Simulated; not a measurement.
**ZnGaAsSe: gaps of superlattices**

How does the period move the gap in ZnGaAsSe, and do the levels of theory agree on it?

Calculated with an electronic-structure code; LDA, HSE06 and G0W0, plane waves, PAW.

The structure was built from a prototype and need not be the compound's stable phase.

## (1) The starting structure

Symmetry: Pmm2, No. 25, orthorhombic system. Conventional cell: a = 3.951 Å, b = 4.004 Å, c = 5.549 Å, α = 90.00°, β = 90.00°, γ = 90.00°. Nearest to Zn lie 2 As at 2.37 Å and 2 Se at 2.46 Å. Se has 2 Zn at 2.46 Å and 2 Ga at 2.49 Å nearest. Ga has 2 As at 2.39 Å and 2 Se at 2.49 Å nearest. As has 2 Zn at 2.37 Å and 2 Ga at 2.39 Å nearest. It derives from ZnSe. Farther neighbours and most contacts between anions are not listed.

The structure was relaxed with LDA. The runs that relaxed it are not among those shown.

## (2) ZnGaAsSe, (ZnSe)1(GaAs)1 along [110]: LDA

Levels along a band path, at the cheap level, show where the edges lie and whether the meshes to come will hold them.

This step: DFT, LDA, plane waves, PAW; PAW set soft_1.

The input, input.yaml:

```yaml
crystal:
  lattice:
    - [3.9505104482, 0.0, 0.0]
    - [0.0, 5.5491390833, 0.0001737521]
    - [0.0, 0.0001228615, 4.0037667313]
  atoms:
    - { symbol: Zn, position: [0.0, -0.0165961102, 0.2499566618] }
    - { symbol: Se, position: [0.5, 0.2475216495, 0.2500336111] }
    - { symbol: Ga, position: [0.5, 0.5139893716, 0.7500325306] }
    - { symbol: As, position: [0.0, 0.7550850892, 0.7499771965] }
kpoints:
  mp_grid: { grid: [6, 4, 6] }
  band_path:
    path:
      - [0.0, 0.0, 0.0]
      - [0.5, 0.0, 0.0]
      - [0.5, -0.5, 0.0]
      - [0.0, -0.5, 0.0]
      - [0.0, 0.0, 0.0]
      - [0.0, -0.5, 0.5]
      - [0.5, -0.5, 0.5]
      - [0.5, 0.0, 0.0]
      - [0.5, 0.0, 0.5]
      - [0.0, 0.0, 0.5]
      - [0.0, 0.0, 0.0]
    npoints: 10
hamiltonian:
  xc: lda
  pseudopotentials: { kind: paw, paw: { folder: soft_1 }, xc_functional: pbe }
scf:
  occupations: { method: fermi_dirac, width: 0.02 }
  n_extra_bands: 5
output:
  eigenvalues: true
  write_density: true
  write_potential: true
  elf: true
  volumetric_format: npy
```

Command:

```
$ dft run input.yaml --threads 4 --pin off --max-ram 17510MiB --backend cpu --events-out ev --progress --plain --runs-dir out
```

Numbers of over 12 decimals in the logs are rounded to 6 here.

The program printed:

```text
scf.n_extra_bands = 5 over 28 filled bands (N_el = 56.0): the run solves 33 bands
Engine: dft, aarch64-unknown-linux-gnu
Pseudopotentials: kind: paw
Pseudopotential: Zn, paw, valence charge 12, recommended cutoff 420 eV (normal), soft_1/Zn.paw
Pseudopotential: Se, paw, valence charge 16, recommended cutoff 420 eV (normal), soft_1/Se.paw
Pseudopotential: Ga, paw, valence charge 13, recommended cutoff 420 eV (normal), soft_1/Ga.paw
Pseudopotential: As, paw, valence charge 15, recommended cutoff 420 eV (normal), soft_1/As.paw
Functional definition: SPW92
  exchange = slater_x
  correlation = pw_c
Crystal: 4 atoms, lattice volume = 87.770 Å³
Basis set: ecut = 420 eV, 1719 PW (Γ)
Bands: 33, of which v1, the nominal top of the filled ones, is band 28 counted from 1 (27 counted from 0)
Symmetry: 2 space group operations
Space group: Pm (ITA 6), of the structure as read, at distance tolerance 4.4e-5 Å
k-points: 56 of 144 (time reversal used)
Non-local potential: Zn, projectors of the file, l = 0: 2, l = 1: 2, l = 2: 3, l = 3: 1
Non-local potential: Se, projectors of the file, l = 0: 2, l = 1: 2, l = 2: 3, l = 3: 1
Non-local potential: Ga, projectors of the file, l = 0: 2, l = 1: 2, l = 2: 3, l = 3: 1
Non-local potential: As, projectors of the file, l = 0: 2, l = 1: 2, l = 2: 3, l = 3: 1
PAW form: soft (Blöchl's): semilocal exchange-correlation on the pseudo side does not see the compensation charge
PAW frozen core: Zn, regenerated for the run's functional, and the local potential with it (the file was generated under x = pbe(κ = 0.804, μ = 0.219515), c = pbe(β = 0.066725))
PAW frozen core: Se, regenerated for the run's functional, and the local potential with it (the file was generated under x = pbe(κ = 0.804, μ = 0.219515), c = pbe(β = 0.066725))
PAW frozen core: Ga, regenerated for the run's functional, and the local potential with it (the file was generated under x = pbe(κ = 0.804, μ = 0.219515), c = pbe(β = 0.066725))
PAW frozen core: As, regenerated for the run's functional, and the local potential with it (the file was generated under x = pbe(κ = 0.804, μ = 0.219515), c = pbe(β = 0.066725))
PAW one-centre angular grid: Zn, 590 points (default); XC on 64 Gauss nodes
PAW one-centre angular grid: Se, 590 points (default); XC on 64 Gauss nodes
PAW one-centre angular grid: Ga, 590 points (default); XC on 64 Gauss nodes
PAW one-centre angular grid: As, 590 points (default); XC on 64 Gauss nodes
Initial density: superposition of atomic densities (chi_scale 0.1, normalization cell, long waves kept (reshape's long-wave potential 0.06 eV rms))
Initial wavefunctions: pseudopotential atomic-orbital guess
Functional: x = slater, c = lda
SCF iter   1: F=—  HF=-17113.191159 eV  |F-HF|=—  |Δ(HF+E_count)|=         —  Δρ=5.50e-2  dr2=4.07e0  ethr=3.10e-3  ⟨swp⟩=6.1  Hψ=7827  notcnv=0
preconditioner: auto → Resta (q_TF=auto, 2.531 Å⁻¹)  ε∞=4.3  [insulator: Δε(μ)=0.476 eV  Ē_g=13.183 eV  σ=0.020 eV  W_gap=1.00  n_scr=28 (ndim 8)  ℏωp=23.8 eV  f_vac=0.013  D(μ)=0.00/eV (n_scr^D=0)  ε∞_Penn≈4.3]
SCF iter   2: F=—  HF=-17112.154090 eV  |F-HF|=—  |Δ(HF+E_count)|=    1.04e0  Δρ=2.31e-2  dr2=6.67e-1  ethr=3.10e-3  ⟨swp⟩=3.0  Hψ=3364  notcnv=0  defer=54
SCF iter   3: F=—  HF=-17111.928968 eV  |F-HF|=—  |Δ(HF+E_count)|=   2.25e-1  Δρ=1.28e-2  dr2=1.18e-1  ethr=1.19e-3  ⟨swp⟩=3.0  Hψ=4285  notcnv=0  defer=54
SCF iter   4: F=—  HF=-17111.882911 eV  |F-HF|=—  |Δ(HF+E_count)|=   4.61e-2  Δρ=5.38e-3  dr2=1.83e-2  ethr=2.10e-4  ⟨swp⟩=3.0  Hψ=3235  notcnv=0  defer=54
SCF iter   5: F=—  HF=-17111.880975 eV  |F-HF|=—  |Δ(HF+E_count)|=   1.94e-3  Δρ=1.67e-3  dr2=2.72e-3  ethr=3.27e-5  ⟨swp⟩=3.1  Hψ=3847  notcnv=0  defer=54
SCF iter   6: F=—  HF=-17111.880121 eV  |F-HF|=—  |Δ(HF+E_count)|=   8.54e-4  Δρ=5.41e-4  dr2=2.82e-4  ethr=4.86e-6  ⟨swp⟩=2.0  Hψ=3579  notcnv=0  defer=54
SCF iter   7: F=—  HF=-17111.880160 eV  |F-HF|=—  |Δ(HF+E_count)|=   3.91e-5  Δρ=3.61e-4  dr2=8.17e-5  ethr=5.03e-7  ⟨swp⟩=2.0  Hψ=2825  notcnv=0  defer=54
SCF iter   8: F=—  HF=-17111.880143 eV  |F-HF|=—  |Δ(HF+E_count)|=   1.68e-5  Δρ=1.16e-4  dr2=1.02e-5  ethr=1.46e-7  ⟨swp⟩=2.0  Hψ=2800  notcnv=0  defer=54
SCF iter   9: F=—  HF=-17111.880146 eV  |F-HF|=—  |Δ(HF+E_count)|=   2.41e-6  Δρ=2.19e-5  dr2=5.88e-7  ethr=1.82e-8  ⟨swp⟩=2.0  Hψ=3017  notcnv=0  defer=54
SCF iter  10: F=—  HF=-17111.880146 eV  |F-HF|=—  |Δ(HF+E_count)|=   5.15e-8  Δρ=1.19e-5  dr2=7.71e-8  ethr=1.79e-10  ⟨swp⟩=10.4  Hψ=7627  notcnv=0
SCF iter  11: F=-17111.880146 eV  HF=-17111.880146 eV  |F-HF|=1.05e-9  |Δ(HF+E_count)|=   1.50e-8  Δρ=6.47e-6  dr2=2.39e-8  ethr=1.38e-10  ⟨swp⟩=3.1  Hψ=5135  notcnv=0
SCF 1 converged in 11 iterations: F = -17111.880146 eV  dr2 = 2.39e-8
[...]
NSCF: frozen V_eff on 101 k-points
SCF converged after 11 iterations
Free energy (F): -17111.880146 eV
Harris-Foulkes:  -17111.880146 eV  (|F-HF|=1.05e-9)
Internal energy: -17111.880141 eV  (E = F + TS)
E sigma→0 (E₀):  -17111.880143 eV
Entropy (-TS):   -0.000004 eV (-0.001 meV/atom)
Fermi energy:    7.773042 eV
--- Per-component energies (eV) ---
  E_band       = -713.053445
  E_kinetic    = 471.882162
  E_local      = -8418.868576  (includes V_loc(G=0)·N_el)
  E_nonlocal   = -10.574857
  E_hartree    = 4330.984032
  E_xc         = -296.936342
  E_vxc        = -274.068305  (∫ρ·V_xc dr)
  E_paw        = -7717.878763  (= ΣΔE_a)
  E_vpaw       = -1143.391046  (= ΣTr[D̂ρ^β])
  E_aug_tail   = -0.000843  (compensation charges beyond the density's cutoff)
  E_ewald      = -5478.065167
  E_core_change = 7.578214  (= ΣΔE_core)
  E_smearing   = -0.000004  (= −TS)
  E_closure    = 0.000000  (closes the sum)
  Σ components = -17111.880146   (vs F -17111.880146, Δ=0.00e0)
--- Band table (eV; the first three rows and the last of 56) ---
  k-point 0: bands = [... 24 lower, 4.7496, 7.2639, 7.3342, 7.6307, 7.9964, 9.3132, 9.9690, 11.7729, ... 1 higher]
  k-point 1: bands = [... 24 lower, 4.9328, 5.8812, 6.7453, 7.2301, 9.2936, 9.7038, 11.0862, 11.8331, ... 1 higher]
  k-point 2: bands = [... 24 lower, 4.1060, 5.4189, 5.4612, 6.8824, 10.0043, 10.7030, 12.4051, 12.6139, ... 1 higher]
  k-point 55: bands = [... 24 lower, 3.6323, 3.7656, 4.3502, 4.7396, 11.5857, 11.6805, 12.8610, 13.1235, ... 1 higher]
```

Run time: 10 s. Hardware: 4 threads of Arm Neoverse V1, shared host; peak memory 0.54 GiB.

This step gave:

| Property | Result |
| --- | --- |
| filled bands | 28 |
| gap | 0.2826 eV |
| valence top at | Γ |
| conduction bottom at | D |
| least direct gap | 0.3657 eV |

The gap is indirect, with the least direct gap 0.08 eV higher.

## (3) ZnGaAsSe, (ZnSe)1(GaAs)1 along [110]: G0W0

Now the one-shot GW correction: screening in the RPA, then the self-energy of the levels asked for. This step takes PAW set soft_1 files.

This step: G0W0 on LDA, plane waves, PAW; PAW set soft_1.

input.yaml, the sections that differ from step 2:

```yaml
kpoints:
  mp_grid: { grid: [4, 4, 4] }
scf:
  occupations: { method: fixed }
gw:
  n_empty_bands: 170
  ecut_chi: 90.0
  qp_bands: [v2, c2]
  qp_kpoints: band_edges
  screening: { model: contour_deformation }
# crystal, hamiltonian: as in step 2
# output: removed
```

The program printed:

```text
[...]
Crystal: 4 atoms, lattice volume = 87.770 Å³
Basis set: ecut = 420 eV, 1719 PW (Γ)
Bands: 34, of which v1, the nominal top of the filled ones, is band 28 counted from 1 (27 counted from 0)
Symmetry: 2 space group operations
[...]
k-points: 30 of 64 (time reversal used)
[...]
SCF iter   1: F=—  HF=-17113.116257 eV  |F-HF|=—  |Δ(HF+E_count)|=         —  Δρ=5.52e-2  dr2=4.07e0  ethr=3.10e-3  ⟨swp⟩=4.0  Hψ=3785  notcnv=0  defer=113
[...]
SCF iter  11: F=-17111.802351 eV  HF=-17111.802351 eV  |F-HF|=1.77e-9  |Δ(HF+E_count)|=   1.58e-8  Δρ=6.05e-6  dr2=2.01e-8  ethr=1.18e-10  ⟨swp⟩=3.2  Hψ=2805  notcnv=0
SCF 1 converged in 11 iterations: F = -17111.802351 eV  dr2 = 2.01e-8
[...]
NSCF: frozen V_eff on 30 k-points
G₀W₀ screening: q 1/30
[... further progress lines ...]
SCF converged after 11 iterations
Free energy (F): -17111.802351 eV
[...]
Internal energy: -17111.802351 eV  (E = F + TS)
E sigma→0 (E₀):  -17111.802351 eV
Fermi energy:    7.644033 eV
[...]
--- Band table (eV; the first three rows and the last of 30) ---
  k-point 0: bands = [... 24 lower, 4.7596, 7.2726, 7.3485, 7.6440, 8.0024, 9.3142, 9.9729, 11.7756, ... 2 higher]
  k-point 1: bands = [... 24 lower, 4.9265, 5.1576, 6.1443, 7.1022, 9.7302, 10.2091, 11.9542, 12.0854, ... 2 higher]
  k-point 2: bands = [... 24 lower, 4.0121, 4.4290, 5.8727, 6.5101, 10.3356, 11.2049, 12.5957, 13.2570, ... 2 higher]
  k-point 29: bands = [... 24 lower, 3.6361, 3.7740, 4.3584, 4.7462, 11.5958, 11.6840, 12.8671, 13.1239, ... 2 higher]
--- G₀W₀: contour deformation, 8 samples at zero and on the imaginary axis and 1 off it, 64 q-points, 170 empty bands' worth ---
  eigenvalues of the whole cell's RPA ε∞ on this k-mesh (on a slab, of 1 + 4πα/V) = 24.8289, 32.3038, 92.0239; static W/v taken at q = 0 is 0.017401
  gw.qp_kpoints: band_edges: 10 of 30 stored k-points solved, in 1 pass; an edge of the gap read off the rows below is read off those points alone
    valence top: of the k-points left out ik 3 came nearest to being solved in a further pass, in band 28 (counted from 1, as in the quasiparticle table): it holds the edge there only if its correction is more favourable than any solved in that band by at least 0.527 eV; those differ by 0.047 eV
    conduction bottom: of the k-points left out ik 3 came nearest to being solved in a further pass, in band 29 (counted from 1, as in the quasiparticle table): it holds the edge there only if its correction is more favourable than any solved in that band by at least 0.892 eV; those differ by 0.329 eV
  `?` marks the rows in doubt; gw_qp.tsv's column doubts and the gw_qp event give each row's grounds
    ik  band        ε_KS         Σx   Σc(E_QP)       V_xc       Z   E_QP_lin       E_QP  E_QP is
     0    27      7.3485   -19.3435     1.7524   -17.3848  0.7285     7.1370     7.1422  root
     0    28      7.6440   -19.0513     1.7426   -17.0941  0.7278     7.4237     7.4294  root
     0    29      8.0024   -11.1974    -3.4406   -15.1979  0.7429     8.5964     8.5623  root ?
     0    30      9.3142    -7.6739    -3.8847   -11.8457  0.7465     9.6158     9.6013  root
     9    27      6.4838   -17.4640     1.6370   -15.6449  0.7237     6.2978     6.3017  root
     9    28      6.5711   -17.1622     1.6942   -15.2511  0.7240     6.3482     6.3542  root
     9    29      8.8311   -10.4212    -3.7975   -14.7853  0.7418     9.4330     9.3977  root ?
     9    30      9.3072    -8.8312    -4.0489   -13.4238  0.7468     9.8860     9.8509  root ?
    10    27      6.3261   -18.0181     1.8037   -15.9955  0.7206     6.1012     6.1072  root
    10    28      7.5129   -18.6231     1.7810   -16.6191  0.7265     7.2834     7.2899  root
    10    29      9.0480    -9.3432    -3.8393   -13.6223  0.7363     9.5125     9.4878  root
[...]
18    29     10.3090   -10.0189    -4.1850   -14.7647  0.7297    10.9055    10.8698  root ?
[...]
20    29      9.5092    -9.2187    -4.2134   -13.9433  0.7281    10.0541    10.0204  root ?
[...]
22    30      9.2378    -9.7349    -3.6790   -13.7855  0.7416     9.6293     9.6094  root ?
[...]
23    29      8.8630   -10.0357    -3.8132   -14.3445  0.7351     9.3896     9.3586  root
    23    30     11.0154    -9.6807    -4.3269   -14.5960  0.7345    11.6402    11.6038  root ?
    27    27      6.8647   -18.5212     1.7936   -16.5008  0.7256     6.6312     6.6380  root
    27    28      7.3635   -18.1095     1.8637   -16.0046  0.7244     7.1143     7.1223  root
    27    29      7.9182    -9.7977    -3.6046   -13.8981  0.7431     8.4443     8.4140  root
    27    30     10.0182    -9.3516    -4.1797   -14.1324  0.7438    10.6541    10.6192  root ?
```

Elapsed: 2.9 min, on 4 threads; peak memory 0.99 GiB; 11 min of CPU time.

This step gave:

| Property | Result |
| --- | --- |
| bands summed | 198 |
| RPA ε∞ on this mesh (eigenvalues) | 24.83, 32.30, 92.02 |
| plane waves in the screening matrix | 161 |
| q-points in the mesh | 64 |
| G0W0 gap on the mesh | 0.9846 eV |
| k of the valence top | 0, 0, 0 |
| k of the conduction bottom | -0.5, -0.5, 0 |
| starting gap on the mesh | 0.2742 eV |
| Z at the valence top | 0.7278 |
| Z at the conduction bottom | 0.7431 |
| least direct G0W0 gap on the computed points | 1.133 eV |

The gap on the mesh goes from 0.27 eV to 0.98 eV, a correction of +0.71 eV. Between the two edge states, bare exchange in place of the xc potential would open the gap by 6.06 eV, and correlation takes back 5.35 eV.

## (4) ZnGaAsSe, (ZnSe)1(GaAs)1 along [110]: HSE06

The screened hybrid is the usual rung above semilocal functionals: a quarter of exact exchange, cut off beyond a few ångström.

This step: DFT, HSE06, plane waves, PAW; PAW set soft_1.

The input, input.yaml:

```yaml
crystal:
  lattice:
    - [3.9505104482, 0.0, 0.0]
    - [0.0, 5.5491390833, 0.0001737521]
    - [0.0, 0.0001228615, 4.0037667313]
  atoms:
    - { symbol: Zn, position: [0.0, -0.0165961102, 0.2499566618] }
    - { symbol: Se, position: [0.5, 0.2475216495, 0.2500336111] }
    - { symbol: Ga, position: [0.5, 0.5139893716, 0.7500325306] }
    - { symbol: As, position: [0.0, 0.7550850892, 0.7499771965] }
kpoints:
  mp_grid: { grid: [4, 4, 4] }
  band_path:
    path:
      - [0.0, 0.0, 0.0]
      - [0.5, 0.0, 0.0]
      - [0.5, -0.5, 0.0]
      - [0.0, -0.5, 0.0]
      - [0.0, -0.5, 0.5]
      - [0.5, -0.5, 0.5]
      - [0.5, 0.0, 0.5]
      - [0.0, 0.0, 0.5]
    npoints: 1
hamiltonian:
  xc: hse06
  pseudopotentials: { kind: paw, paw: { folder: soft_1 } }
scf:
  occupations: { method: fixed }
  n_extra_bands: 5
output:
  eigenvalues: true
  write_density: true
  write_potential: true
  elf: true
  volumetric_format: npy
```

The program printed:

```text
[...]
davidson cushion auto → on  (no smearing: the cushion is to keep the highest requested band from converging to the state above it; pin scf.eigensolver.cushion to override)
Crystal: 4 atoms, lattice volume = 87.770 Å³
Basis set: ecut = 420 eV, 1719 PW (Γ)
Bands: 33, of which v1, the nominal top of the filled ones, is band 28 counted from 1 (27 counted from 0)
Symmetry: 2 space group operations
[...]
k-points: 30 of 64 (time reversal used)
[...]
SCF iter   1: F=—  HF=-17430.048929 eV  |F-HF|=—  |Δ(HF+E_count)|=         —  Δρ=5.90e-2  dr2=4.04e0  ethr=1.00e-1  ⟨swp⟩=6.2  Hψ=2944  notcnv=0
[...]
SCF iter   8: F=-17428.952388 eV  HF=-17428.952388 eV  |F-HF|=4.56e-7  |Δ(HF+E_count)|=   1.97e-6  Δρ=3.40e-5  dr2=7.02e-7  ethr=3.52e-8  ⟨swp⟩=4.0  Hψ=2751  notcnv=0
SCF 1 stopped early in 8 iterations: F = -17428.952388 eV  dr2 = 7.02e-7
[...]
hybrid outer 2: dexx = +2.881e-6 eV, tail = 1.57e-7 eV, Δε = 7.58e-3 eV (about 3.22e-4 eV left of the loop's levels)
[...]
hybrid SCF converged: 2 outer / 11 inner (+8 warm-up), last move |dexx| = 2.88e-6 eV, tail = 1.57e-7 eV
Stability not checked: this state was not tested for a lower state beside it, because the functional holds exact exchange (a hybrid, or Hartree-Fock), whose exchange loop this test does not read (fock_operator; see scf.lower_state_search)
Free energy (F): -17432.348449 eV
Frozen-core exchange: fock
[...]
Internal energy: -17432.348449 eV  (E = F + TS)
E sigma→0 (E₀):  -17432.348449 eV
Fermi energy:    7.455106 eV
[...]
--- Band table (eV; the first three rows and the last of 30) ---
  k-point 0: bands = [... 24 lower, 4.3247, 7.1352, 7.1399, 7.4551, 8.8792, 10.0106, 10.7988, 12.5926, ... 1 higher]
  k-point 1: bands = [... 24 lower, 4.7166, 4.7462, 5.9194, 6.8799, 10.5222, 11.0967, 12.8272, 12.9599, ... 1 higher]
  k-point 2: bands = [... 24 lower, 3.5485, 4.1254, 5.4687, 6.2974, 11.2036, 12.1603, 13.5513, 14.2391, ... 1 higher]
  k-point 29: bands = [... 24 lower, 3.1847, 3.2809, 3.9385, 4.4445, 12.3985, 12.5762, 13.6581, 14.1485, ... 1 higher]
```

It took 73 s on 4 threads; peak memory 2.9 GiB.

Numbers from this step:

| Property | Result |
| --- | --- |
| gap | 1.237 eV |
| valence top at | Γ |
| conduction bottom at | D |
| least direct gap | 1.424 eV |
| exact-exchange fraction | 0.25 |

The gap stands +0.95 eV against LDA.

## (5) ZnGaAsSe, (ZnSe)1(GaAs)1 along [110]: LDA+SOC

Spin-orbit coupling can split or shift the edges; a non-collinear run measures by how much.

This step: DFT, LDA with spin-orbit coupling, plane waves, PAW; PAW set soft_1.

input.yaml: that of step 4 with these lines changed.

```diff
@@ -11,3 +11,3 @@
 kpoints:
-  mp_grid: { grid: [4, 4, 4] }
+  mp_grid: { grid: [6, 4, 6] }
   band_path:
@@ -24,7 +24,10 @@
 hamiltonian:
-  xc: hse06
-  pseudopotentials: { kind: paw, paw: { folder: soft_1 } }
+  xc: lda
+  pseudopotentials: { kind: paw_fr, paw: { folder: soft_1 }, xc_functional: pbe }
 scf:
-  occupations: { method: fixed }
-  n_extra_bands: 5
+  occupations: { method: fermi_dirac, width: 0.02 }
+  n_extra_bands: 10
+magnetization:
+  noncollinear: true
+  spin_orbit: true
 output:
```

The program printed:

```text
[...]
non-collinear run that drives no moment, with spin-orbit: no starting moment large enough to seed its density (crystal.atoms[].spin), no starting occupations that ask for one, no magnetisation constraint and no magnetic field, so the semilocal B_xc is pinned to zero
Crystal: 4 atoms, lattice volume = 87.770 Å³
Basis set: ecut = 420 eV, 1719 PW (Γ)
Bands: 66, of which v1, the nominal top of the filled ones, is band 56 counted from 1 (55 counted from 0)
Symmetry: 2 space group operations + 2 with time reversal
[...]
k-points: 56 of 144 (time reversal used)
Projection manifold: j_resolved (fully-relativistic pseudo-atomic orbitals)
[...]
SCF iter   1: F=—  HF=-17113.598854 eV  |F-HF|=—  |Δ(HF+E_count)|=         —  Δρ=5.51e-2  dr2=4.08e0  dr2_m=0.00e0 (ungated)  ethr=3.10e-3  |M|=0.00e0 ∫|m|=0.00e0 μB  |m|>n=0.0e0 m-floor=0.0e0 τ_xc=0.0e0  β_m=0.30  ⟨swp⟩=7.5  Hψ=17975  notcnv=0
[...]
Absolute magnetization: 0.0000 μB (∫|m|)
  site 0: m = (+0.0000, +0.0000, +0.0000) μB, |m| = 0.0000 μB  (R = 0.98 Å)
  site 1: m = (+0.0000, +0.0000, +0.0000) μB, |m| = 0.0000 μB  (R = 1.01 Å)
  site 2: m = (+0.0000, +0.0000, +0.0000) μB, |m| = 0.0000 μB  (R = 0.98 Å)
  site 3: m = (+0.0000, +0.0000, +0.0000) μB, |m| = 0.0000 μB  (R = 0.98 Å)
Free energy (F): -17112.284559 eV
[...]
Internal energy: -17112.284549 eV  (E = F + TS)
E sigma→0 (E₀):  -17112.284554 eV
Entropy (-TS):   -0.000010 eV (-0.002 meV/atom)
Fermi energy:    7.794596 eV
[...]
--- Band table (eV; the first three rows and the last of 56) ---
  k-point 0: bands = [... 52 lower, 7.4110, 7.4110, 7.6745, 7.6745, 8.0034, 8.0034, 9.3131, 9.3131, ... 6 higher]
  k-point 1: bands = [... 52 lower, 6.6814, 6.7671, 7.2488, 7.2546, 9.2834, 9.3101, 9.6981, 9.7094, ... 6 higher]
  k-point 2: bands = [... 52 lower, 5.4659, 5.4950, 6.8828, 6.8858, 10.0008, 10.0053, 10.6711, 10.7339, ... 6 higher]
  k-point 55: bands = [... 52 lower, 4.3528, 4.3528, 4.7410, 4.7410, 11.5534, 11.5534, 11.7014, 11.7014, ... 6 higher]
[key lines of the parts left out:]
SCF converged after 10 iterations
Magnetization: |M| = 0.0000 μB,  M = (+0.0000, +0.0000, +0.0000) μB
```

It took 38 s on 4 threads; peak memory 1.2 GiB.

This step gave:

```yaml
gap: 0.2399 eV
valence_top_at: Γ
conduction_bottom_at: D
least_direct_gap: 0.3289 eV
```

The gap stands −0.04 eV against LDA.

[end of part 1 of 3]

[Paths, hosts, dates, memory and timing lines, banners, echoed tables and standing remarks are left out of the program output.]

[Logs are printed without paths, hosts, clocks, repeated set-up lines and the standing remarks that a program may print on its own settings, such as how far it seeks lower states.]

[Runs of the session that timed out or met a known fault of the program may be left out.]

[Cells called generated may have been cut or substituted from an entry of the Crystallography Open Database or the Materials Project.]

[Hosts, paths, dates, database ids (printed as entryN), source tags and the programs' standing remarks are cut or masked in the printed files.]
